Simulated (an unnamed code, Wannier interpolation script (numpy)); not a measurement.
# honeycomb sheet of GaBi: intrinsic spin Hall effect

Wanted: a Wannier model of honeycomb sheet of GaBi with spin–orbit coupling and its spin Hall conductivity.

Method: PBE, plane waves, spinors with spin–orbit coupling; Wannier interpolation on the unnamed code's states.

**1. The starting structure**

The cell holds 2 atoms: 1 Ga and 1 Bi. Cell: a = 4.560 Å, b = 4.560 Å, c = 13.600 Å, α = 90.0°, β = 90.0°, γ = 120.0°. own sheet built from covalent radii, 13 A of vacuum; start for a relaxation. Vacuum lies along c.

 

**2. Coarse relaxation**

The built sheet is only a guess, so atoms and in-plane cell are relaxed first, cheaply: no spin–orbit coupling and a coarse mesh. The height of the cell is held.

input.yaml reads:

```yaml
crystal:
  lattice:
    - [4.559605, 0.0, 0.0]
    - [-2.279803, 3.948734, 0.0]
    - [0.0, 0.0, 13.6]
  atoms:
    - { symbol: Ga, position: [0.33333333, 0.66666667, 0.52205882] }
    - { symbol: Bi, position: [0.66666667, 0.33333333, 0.47794118] }
kpoints:
  mp_grid: { grid: [4, 4, 1] }
scf:
  occupations: { method: fermi_dirac, width: 0.05 }
  max_iter: 100
hamiltonian:
  xc: pbe
relax:
  adjacent_minimum: "off"
  f_tol: 0.05
  max_steps: 40
  cell: { fix: [c, alpha, beta] }
```

On the command line:

```console
> dft run input.yaml --threads 4 --pin off --max-ram 10240MiB --backend cpu --events-out ev --progress --plain --runs-dir out
```

Numbers of over 12 decimals in the logs are rounded to 6 here.

Log:

```text
Engine: dft, x86_64-unknown-linux-gnu
Pseudopotentials: kind: paw
Pseudopotential: Ga, paw, valence charge 13, recommended cutoff 420 eV (normal), Ga.paw
Pseudopotential: Bi, paw, valence charge 15, recommended cutoff 420 eV (normal), Bi.paw
Functional definition: PBE
  parameter kappa = 0.804
  parameter beta = 0.066725
  exchange = pbe_x(kappa = kappa, mu = beta*pi^2/3)
[...]
--- Relaxed structure (4 steps of the walk, 3 accepted, 1 SCFs on fresh bases) ---
  F+E_penalty+E_count = -16178.80233604 eV   max|allowed force component| = 2.268e-2 eV/Å   (the final SCF, on the basis selected at the relaxed cell)
  cell:  # Å, volume = 244.9940 Å³
    - [4.560820, 2.8875204121663003e-7, 0]
    - [-2.280410, 3.949786, 0]
    - [0, 0, 13.6]
  atoms:
    - { symbol: Ga, position: [0.333333, 0.666667, 0.528555] }
    - { symbol: Bi, position: [0.666667, 0.333333, 0.471445] }
[key lines of the parts left out:]
SCF converged after 6 iterations
Free energy (F): -16178.802336 eV
Fermi energy:    -1.435698 eV
P = ⅓ Tr σ = -0.0224 GPa (-0.224 kbar)
```

Wall time 2.3 s (4 threads of AMD EPYC 9R14 (Zen 4), shared host); peak memory 0.54 GiB; 7.1 s of CPU time.

The steps of the relaxation:

```
step  energy less that of the first step (eV)  largest force component (eV/Å)  pressure (GPa)  volume (Å³)
   1                                   0.0000                          0.3773            0.30       244.86
   2                                   0.0150                          0.5739           -0.33       244.17
   3                                  -0.0334                          0.0819            0.03       245.51
   4                                  -0.0346                          0.0226           -0.02       244.99
  5*                                  -0.0346                          0.0227           -0.02       244.99
```

Relaxation steps marked * repeat the geometry before them on a plane-wave basis chosen anew for their cell, so energy and pressure can jump there. Relaxation step 2 was tried and not accepted.

The run keeps the 6 symmetry operations that it works with, so distortions that break them were not tested.

```csv
cell as run,before,after,change
a (Å),4.560,4.561,+0.0 %
b (Å),4.560,4.561,+0.0 %
```

The atoms that moved most (Å, along periodic axes as changes of fractional coordinates times the final cell, across vacuum about the mean position):

| atom | dx | dy | dz | length |
| --- | --- | --- | --- | --- |
| Ga1 | 0.000 | 0.000 | 0.088 | 0.088 |
| Bi2 | 0.000 | 0.000 | -0.088 | 0.088 |

The relaxed structure:

```
Ga Bi
1.0
     4.56082    0.00000    0.00000
    -2.28041    3.94979    0.00000
     0.00000    0.00000   13.60000
Ga Bi
1 1
Direct
  0.33333 0.66667 0.52856
  0.66667 0.33333 0.47144
```

**3. Relaxation**

A finer mesh and a tighter force limit carry the relaxation on; a new start also renews the basis for the changed cell.

input.yaml reads:

```yaml
crystal:
  lattice:
    - [4.5608198736, 2.888e-07, 0.0]
    - [-2.2804101869, 3.9497857283, 0.0]
    - [0.0, 0.0, 13.6]
  atoms:
    - { symbol: Ga, position: [0.3333333333, 0.6666666667, 0.5285550107] }
    - { symbol: Bi, position: [0.6666666667, 0.3333333333, 0.4714449893] }
kpoints:
  mp_grid: { grid: [6, 6, 1] }
scf:
  occupations: { method: fermi_dirac, width: 0.05 }
  max_iter: 100
hamiltonian:
  xc: pbe
relax:
  adjacent_minimum: "off"
  f_tol: 0.01
  max_steps: 60
  cell: { fix: [c, alpha, beta] }
```

Log:

```text
[...]
Crystal: 2 atoms, lattice volume = 244.994 Å³
Basis set: ecut = 420 eV, 4839 PW (Γ), exchange–correlation on 64×64×192 points (8 copies of the dense FFT grid, shifted against one another)
Bands: 18, of which v1, the nominal top of the filled ones, is band 14 counted from 1 (13 counted from 0)
Symmetry: 6 space group operations
[...]
k-points: 7 of 36 (time reversal used)
[...]
-0.000000      -0.013134       0.000000
        0.000000       0.000000       0.001235
  P = ⅓ Tr σ = -0.0083 GPa (-0.083 kbar)
--- Relaxed structure (4 steps of the walk, 3 accepted, 1 SCFs on fresh bases) ---
[...]
cell:  # Å, volume = 241.9937 Å³
    - [4.532807, 2.8702152461871194e-7, 0]
    - [-2.266404, 3.925526, 0]
    - [0, 0, 13.6]
  atoms:
    - { symbol: Ga, position: [0.333333, 0.666667, 0.528723] }
    - { symbol: Bi, position: [0.666667, 0.333333, 0.471277] }
[key lines of the parts left out:]
SCF converged after 6 iterations
Free energy (F): -16178.886156 eV
Fermi energy:    -1.370239 eV
```

Run time: 3 s. Hardware: 4 threads; peak memory 0.56 GiB.

Step by step:

```csv
step,energy less that of the first step (eV),largest force component (eV/Å),pressure (GPa),volume (Å³)
1,0.0000,0.0239,-0.13,244.99
2,-0.0019,0.0104,-0.03,242.70
3,-0.0019,0.0297,0.00,241.25
4,-0.0021,0.0023,-0.01,241.99
5*,-0.0019,0.0023,-0.01,241.99
```

Relaxation steps marked * repeat the geometry before them on a plane-wave basis chosen anew for their cell, so energy and pressure can jump there. Relaxation step 3 was tried and not accepted.

The run keeps the 6 symmetry operations that it works with, so distortions that break them were not tested.

```
cell as run  before  after  change
      a (Å)   4.561  4.533  -0.6 %
      b (Å)   4.561  4.533  -0.6 %
```

Final coordinates:

```xyz
2
Lattice="4.5328 0.0000 0.0000 -2.2664 3.9255 0.0000 0.0000 0.0000 13.6000" Properties=species:S:1:pos:R:3
Ga    0.0000    2.6170    7.1906
Bi    2.2664    1.3085    6.4094
```

**4. Self-consistent run**

A spin Hall current needs spin–orbit coupling here, so the states are spinors from the start. The run fixes the density and the energy scale for the windows of the Wannier step. A path through the zone is solved too, as a test for the model.

input.yaml reads:

```yaml
crystal:
  lattice:
    - [4.532807363, 2.87e-07, 0.0]
    - [-2.26640393, 3.9255261833, 0.0]
    - [0.0, 0.0, 13.6]
  atoms:
    - { symbol: Ga, position: [0.3333333333, 0.6666666667, 0.5287231356] }
    - { symbol: Bi, position: [0.6666666667, 0.3333333333, 0.4712768644] }
kpoints:
  mp_grid: { grid: [6, 6, 1] }
  band_path:
    path:
      - [0.0, 0.0, 0.0]
      - [0.5, 0.0, 0.0]
      - [0.3333333333, 0.3333333333, 0.0]
      - [0.0, 0.0, 0.0]
    npoints: 15
scf:
  occupations: { method: fermi_dirac, width: 0.05 }
  n_extra_bands: 10
  max_iter: 120
hamiltonian:
  xc: pbe
magnetization:
  noncollinear: true
  spin_orbit: true
output:
  write_bands: true
  eigenvalues: true
checkpoint:
  write: ck
```

Log:

```text
[...]
non-collinear run that drives no moment, with spin-orbit: no starting moment large enough to seed its density (crystal.atoms[].spin), no starting occupations that ask for one, no magnetisation constraint and no magnetic field, so the semilocal B_xc is pinned to zero
Crystal: 2 atoms, lattice volume = 241.994 Å³
Basis set: ecut = 420 eV, 4707 PW (Γ)
Bands: 38, of which v1, the nominal top of the filled ones, is band 28 counted from 1 (27 counted from 0)
Symmetry: 6 space group operations + 6 with time reversal
[...]
k-points: 7 of 36 (time reversal used)
Projection manifold: j_resolved (fully-relativistic pseudo-atomic orbitals)
[...]
SCF iter   1: F=—  HF=-16220.969231 eV  |F-HF|=—  |Δ(HF+E_count)|=         —  Δρ=1.05e-2  dr2=4.42e-1  dr2_m=0.00e0 (ungated)  ethr=1.58e-3  |M|=0.00e0 ∫|m|=0.00e0 μB  |m|>n=0.0e0 m-floor=0.0e0 τ_xc=0.0e0  β_m=1.00  ⟨swp⟩=1.7  Hψ=2000  notcnv=0
[...]
spin=Noncollinear: LDOS preconditioning applied to the charge; magnetization (m_x, m_y, m_z) channels mix plain (no charge-response kernel on spin).
SCF iter   2: F=—  HF=-16220.942221 eV  |F-HF|=—  |Δ(HF+E_count)|=   2.70e-2  Δρ=6.07e-3  dr2=3.72e-1  dr2_m=0.00e0 (ungated)  ethr=1.58e-3  |M|=0.00e0 ∫|m|=0.00e0 μB  |m|>n=0.0e0 m-floor=0.0e0 τ_xc=0.0e0  β_m=0.48  ⟨swp⟩=3.9  Hψ=802  notcnv=0  defer=21
[...]
spin=Noncollinear: Resta preconditioning applied to the charge; magnetization (m_x, m_y, m_z) channels mix plain (no charge-response kernel on spin).
SCF iter   3: F=—  HF=-16220.859150 eV  |F-HF|=—  |Δ(HF+E_count)|=   8.31e-2  Δρ=2.40e-3  dr2=3.25e-2  dr2_m=0.00e0 (ungated)  ethr=1.33e-3  |M|=0.00e0 ∫|m|=0.00e0 μB  |m|>n=0.0e0 m-floor=0.0e0 τ_xc=0.0e0  β_m=0.45  ⟨swp⟩=3.4  Hψ=468  notcnv=0  defer=25
[...]
SCF iter   8: F=-16220.854054 eV  HF=-16220.854054 eV  |F-HF|=3.76e-8  |Δ(HF+E_count)|=   4.40e-7  Δρ=3.46e-6  dr2=2.28e-8  dr2_m=0.00e0 (ungated)  ethr=3.57e-10  |M|=0.00e0 ∫|m|=0.00e0 μB  |m|>n=0.0e0 m-floor=0.0e0 τ_xc=0.0e0  ⟨swp⟩=13.6  Hψ=1248  notcnv=0
SCF 1 converged in 8 iterations: F = -16220.854054 eV  dr2 = 2.28e-8
[...]
NSCF: frozen V_eff on 46 k-points
SCF converged after 8 iterations
Magnetization: |M| = 0.0000 μB,  M = (+0.0000, +0.0000, +0.0000) μB
Absolute magnetization: 0.0000 μB (∫|m|)
  site 0: m = (+0.0000, +0.0000, +0.0000) μB, |m| = 0.0000 μB  (R = 1.13 Å)
  site 1: m = (+0.0000, +0.0000, +0.0000) μB, |m| = 0.0000 μB  (R = 1.13 Å)
Free energy (F): -16220.854054 eV
[...]
Internal energy: -16220.851995 eV  (E = F + TS)
E sigma→0 (E₀):  -16220.853025 eV
Entropy (-TS):   -0.002058 eV (-1.029 meV/atom)
Fermi energy:    -1.011029 eV
[...]
--- Band table (eV; the first three rows and the last of 7) ---
  k-point 0: bands = [... 24 lower, -2.4549, -2.4549, -1.1099, -1.1099, -0.9121, -0.9121, 1.2166, 1.2166, ... 6 higher]
  k-point 1: bands = [... 24 lower, -3.5027, -2.4281, -2.1374, -1.6674, -0.0569, 0.4429, 1.2882, 1.2890, ... 6 higher]
  k-point 2: bands = [... 24 lower, -3.3482, -2.8455, -2.2471, -2.1277, -0.2176, 0.1840, 0.9491, 0.9621, ... 6 higher]
  k-point 6: bands = [... 24 lower, -4.6337, -3.7198, -1.9056, -1.5660, -0.5254, -0.3368, 2.9129, 3.0635, ... 6 higher]
```

It took 9.6 s on 4 threads; peak memory 1.1 GiB.

This step gave:

| Property | Result |
| --- | --- |
| Fermi energy | -1.011 eV |
| gap, the smaller of mesh and path | 0.198 eV |

The run, held to time reversal, converged; its Fermi energy lies at -1.01 eV on this program's zero.

**5. Topological invariants**

The run restarts from the converged density, follows the filled states over planes of the zone, and reads parities where the symmetry of the state allows it.

input.yaml, the sections that differ from step 4:

```yaml
kpoints:
  mp_grid: { grid: [6, 6, 1] }
checkpoint:
  read: ck
output:
  topological_invariants: true
# crystal, scf, hamiltonian, magnetization: as in step 4
```

Log:

```text
[...]
Crystal: 2 atoms, lattice volume = 241.994 Å³
Basis set: ecut = 420 eV, 4707 PW (Γ)
Bands: 38, of which v1, the nominal top of the filled ones, is band 28 counted from 1 (27 counted from 0)
Symmetry: 6 space group operations + 6 with time reversal
[...]
k-points: 7 of 36 (time reversal used)
[...]
--- Topological invariants of the lowest 28 bands, as many as the electrons (of this functional, at the state reached) ---
  two sampled axes: the sheet's index is ν = 1
  bands 28 and 29 are separated throughout the plane, as estimated from the states at the SCF's k-points
  smallest direct gap kept (no minimum is searched for): 0.1868 eV, known to 4.6e-4 eV, at k = (0.0104, 0.9896, 0.0000) in reciprocal vectors
  plane       ν
  k3 = 0      1
[key lines of the parts left out:]
Converged-ψ floor refinement (derivative, response, wavefunction or occupation consumer): ⟨swp⟩=6.4  Hψ=1996  notcnv=0
SCF converged after 3 iterations
Magnetization: |M| = 0.0000 μB,  M = (+0.0000, +0.0000, +0.0000) μB
Free energy (F): -16220.854054 eV
Fermi energy:    -1.011057 eV
```

It took 10 s on 4 threads; peak memory 1.3 GiB.

Planes of the zone:

| normal | place | result |
| --- | --- | --- |
| b3 | centre | ν = 1 |

The Z₂ index is 1: the filled bands are those of a quantum spin Hall system, with protected edge states across the direct gap.

**6. Wannier functions**

The dense sums are done on a tight-binding model made from this coarse mesh. The frozen window covers the Fermi energy, where the model has to be best; the outer window reaches high to give the trial orbitals states to project on.

Trial orbitals: Ga 4s, Ga 4p, Bi 6s and Bi 6p (16 spinor functions). The windows are counted from the Fermi energy of the run before: outer to 10.5 eV above it, frozen to 3.1 eV.

input.yaml: that of step 5 with these lines changed.

```diff
@@ -22,2 +22,10 @@
 output:
-  topological_invariants: true
+  wannier:
+    kmesh: [4, 4, 1]
+    projections:
+      - { species: Ga, l: s, shell: 4 }
+      - { species: Ga, l: p, shell: 4 }
+      - { species: Bi, l: s, shell: 6 }
+      - { species: Bi, l: p, shell: 6 }
+    seedname: w
+    disentanglement: { window: [-12.41, 9.51], frozen_window: [-12.41, 2.09] }
```

Log:

```text
[...]
Crystal: 2 atoms, lattice volume = 241.994 Å³
Basis set: ecut = 420 eV, 4707 PW (Γ)
Bands: 38, of which v1, the nominal top of the filled ones, is band 28 counted from 1 (27 counted from 0)
Symmetry: 6 space group operations + 6 with time reversal
[...]
k-points: 7 of 36 (time reversal used)
Projection manifold: j_resolved (fully-relativistic pseudo-atomic orbitals)
[...]
SCF iter   3: F=-16220.854054 eV  HF=-16220.854054 eV  |F-HF|=9.65e-9  |Δ(HF+E_count)|=   1.60e-8  Δρ=1.47e-6  dr2=3.99e-9  dr2_m=0.00e0 (ungated)  ethr=3.51e-11  |M|=0.00e0 ∫|m|=0.00e0 μB  |m|>n=0.0e0 m-floor=0.0e0 τ_xc=0.0e0  ⟨swp⟩=1.0  Hψ=596  notcnv=0
SCF 1 converged in 3 iterations: F = -16220.854054 eV  dr2 = 3.99e-9
[...]
WARN: eigensolver did not converge in 6 slots of this pass, the one above among them; of largest residual over every band (k=5): 4 band(s) unlocked (lowest unlocked band 34, counted from 0; max residual 9.54e-4 eV among the unlocked bands, 9.54e-4 eV over every band); of lowest unlocked band (k=2): band 34
the Wannier pass solved 6 of the 16 points of its mesh, and has the states at the others by symmetry: states obtained by the crystal's operations at points that were solved too leave a residual of 5.12e-13 eV (read by the count's bands and the next), within 6.67e-6 eV
[...]
SCF converged after 3 iterations
Magnetization: |M| = 0.0000 μB,  M = (+0.0000, +0.0000, +0.0000) μB
Absolute magnetization: 0.0000 μB (∫|m|)
  site 0: m = (+0.0000, +0.0000, +0.0000) μB, |m| = 0.0000 μB  (R = 1.13 Å)
  site 1: m = (+0.0000, +0.0000, +0.0000) μB, |m| = 0.0000 μB  (R = 1.13 Å)
Free energy (F): -16220.854054 eV
[...]
Internal energy: -16220.851995 eV  (E = F + TS)
E sigma→0 (E₀):  -16220.853025 eV
Entropy (-TS):   -0.002059 eV (-1.029 meV/atom)
Fermi energy:    -1.011057 eV
[...]
--- Band table (eV; the first three rows and the last of 7) ---
  k-point 0: bands = [... 24 lower, -2.4549, -2.4549, -1.1100, -1.1100, -0.9121, -0.9121, 1.2165, 1.2165, ... 6 higher]
  k-point 1: bands = [... 24 lower, -3.5028, -2.4281, -2.1374, -1.6675, -0.0569, 0.4429, 1.2882, 1.2890, ... 6 higher]
  k-point 2: bands = [... 24 lower, -3.3483, -2.8455, -2.2471, -2.1277, -0.2176, 0.1840, 0.9491, 0.9621, ... 6 higher]
  k-point 6: bands = [... 24 lower, -4.6337, -3.7198, -1.9057, -1.5660, -0.5254, -0.3368, 2.9129, 3.0635, ... 6 higher]
```

The job ended after 12 s (4 threads; peak memory 1.1 GiB).

The run warns that some states missed the solver's threshold; the test on the path below shows whether that reached the model.

The run wrote the overlaps, projections and energies for the next step.

**7. Interpolation on dense meshes**

The spin Berry curvature peaks sharply where spin–orbit coupling splits states near the Fermi energy, so the sum is repeated on finer meshes, and a temperature smooths the occupation step.

A script picks the subspace from the projections, lowers the spread by a short descent, and takes spin and orbital operators from the orthonormalised projections. Pairs of states closer than 0.02 eV are damped in the spin and orbital sums (the key broadening serves the optics alone). Meshes are rounded to multiples of the Wannier mesh, and the results are averaged over the point group, which imposes its zeros and equalities. The tops of the windows are set anew from the energies on the Wannier mesh. The cell holds 13.6 Å along the normal, vacuum included. Logs give S/cm of that cell; tables and results give the sheet's conductance, and components with a current or field along the normal have no meaning.

berry.in reads:

```
seed = w
model = projections
fermi_energy = -1.01101
temperature = 100
threads = 4
meshes = 40 40 1  88 88 1  132 132 1
reduce_mesh = true
outer_window = -12.41 9.27
frozen_window = -12.41 2.09
subspace_iterations = 15
spread_steps = 150
start = atomic
broadening = 0.2
plane = -0.5 -0.5 -0.0  1 0 0  0 1 0
plane_points = 61
bands_file = bands.tsv
path = 0 0 0  0.5 0 -0  0.33333333 0.33333333 -0  0 0 0
check_window = 1.6
```

On the command line:

```console
> python berry.py berry.in
```

Log:

```text
Wannier interpolation of Berry-phase quantities

 bands 62, functions 16, k-points 16 (4 4 1), neighbours 8
 states in the outer window: 36 to 40; frozen: 10 to 12
 subspace: Omega_I = 30.4865 A^2 after 15 iterations; least singular value of the projections 3.89e-01; spread descent 150 steps; share on the trial orbitals 0.9784
 total spread 35.2738 A^2
   n      centre (A)                     spread (A^2)
   1   -0.0038    2.6186    6.6000     2.5208
   2   -0.0038    2.6186    6.6000     2.5207
   3    0.7047    3.0291    7.5216     2.1845
   4    0.7047    3.0291    7.5216     2.1845
   5   -0.7065    3.0194    7.5283     2.1933
   6   -0.7065    3.0193    7.5283     2.1933
[...]
sums are averaged over 12 operations of the point group (6 with time reversal)

 bands on the path within 1.6 eV of the Fermi level: miss against the run's own, r.m.s. 59.7 meV, largest 264 meV (387 levels)
 model ready after 1 s

 anomalous Hall conductivity at the Fermi level (S/cm)
   mesh            T = 0: yz          zx          xy    |  T: yz          zx          xy       seconds   points summed
   40   40    1          0.0         0.0         0.0  |         0.0         0.0         0.0       0.2      1600
   88   88    1          0.0         0.0         0.0  |         0.0         0.0         0.0       0.1       832
  132  132    1          0.0         0.0         0.0  |         0.0         0.0         0.0       0.2      1728
 mesh 40 40 1: spin Hall z:xy x:yz y:zx     287.1       3.8       2.0; orbital    -200.2     195.0      78.7; Nernst   0.000   0.000   0.000
 mesh 88 88 1: spin Hall z:xy x:yz y:zx     294.7       3.9       2.0; orbital    -190.6     195.0      78.4; Nernst   0.000   0.000   0.000
 mesh 132 132 1: spin Hall z:xy x:yz y:zx     295.8       3.9       2.0; orbital    -189.5     195.0      78.4; Nernst   0.000   0.000   0.000
 largest part removed by the averaging on the shifted mesh 40 40 1 (noise of model and mesh): ahc 1, shc 2, ohc 7

 at the Fermi level, T = 100 K: states below 8.000, density of states 0.000 /eV a cell
[...]
plasma energies xx yy zz (eV):    0.005    0.005    0.000
[...]
spin Hall conductivity ((hbar/e) S/cm); rows current, columns field
   x       -25.1        0.0        0.0
             0.0       25.1        3.9
             0.0       -2.0        0.0
   y         0.0       25.1       -3.9
            25.1        0.0        0.0
             2.0        0.0        0.0
   z         0.0      295.8        0.0
          -295.8        0.0        0.0
             0.0        0.0        0.0
 orbital (atom-centred) Hall conductivity ((hbar/e) S/cm); rows current, columns field
   x        66.1        0.0        0.0
             0.0      -66.1      195.0
             0.0      -78.4        0.0
   y         0.0      -66.1     -195.0
           -66.1        0.0        0.0
            78.4        0.0        0.0
   z         0.0     -189.5        0.0
           189.5        0.0        0.0
             0.0        0.0        0.0
[...]
curvature map on 61 x 61 points: largest |Omega| x y z (A^2)        2.8        2.3       31.9

 done after 1 s
```

It took 1.8 s on 4 threads; peak memory 0.1 GiB.

The model misses the run's bands near the Fermi energy by more than 50 meV r.m.s. or 400 meV, so its sums are not taken as properties.

Numbers from this step:

* least singular value of the projections: 0.3894
* miss along the path near the Fermi energy, r.m.s.: 0.05967 eV
* miss along the path near the Fermi energy, largest: 0.2639 eV

(Continued in part 2 of 2.)

[Logs and program files are shortened in this print: banners, set-up blocks, solver, clock and traceback lines can be left out without a mark of their own.]

[Logs are printed without paths, hosts, clocks, repeated set-up lines and the standing remarks that a program may print on its own settings, such as how far it seeks lower states.]

[Hosts, paths, dates, database ids (printed as entryN), source tags and the programs' standing remarks are cut or masked in the printed files.]

[Where a cell is said to come from a database of computed structures, the database is the Materials Project.]

[Lattice constants of own cells that a recipe calls measured were typed without a cited source.]
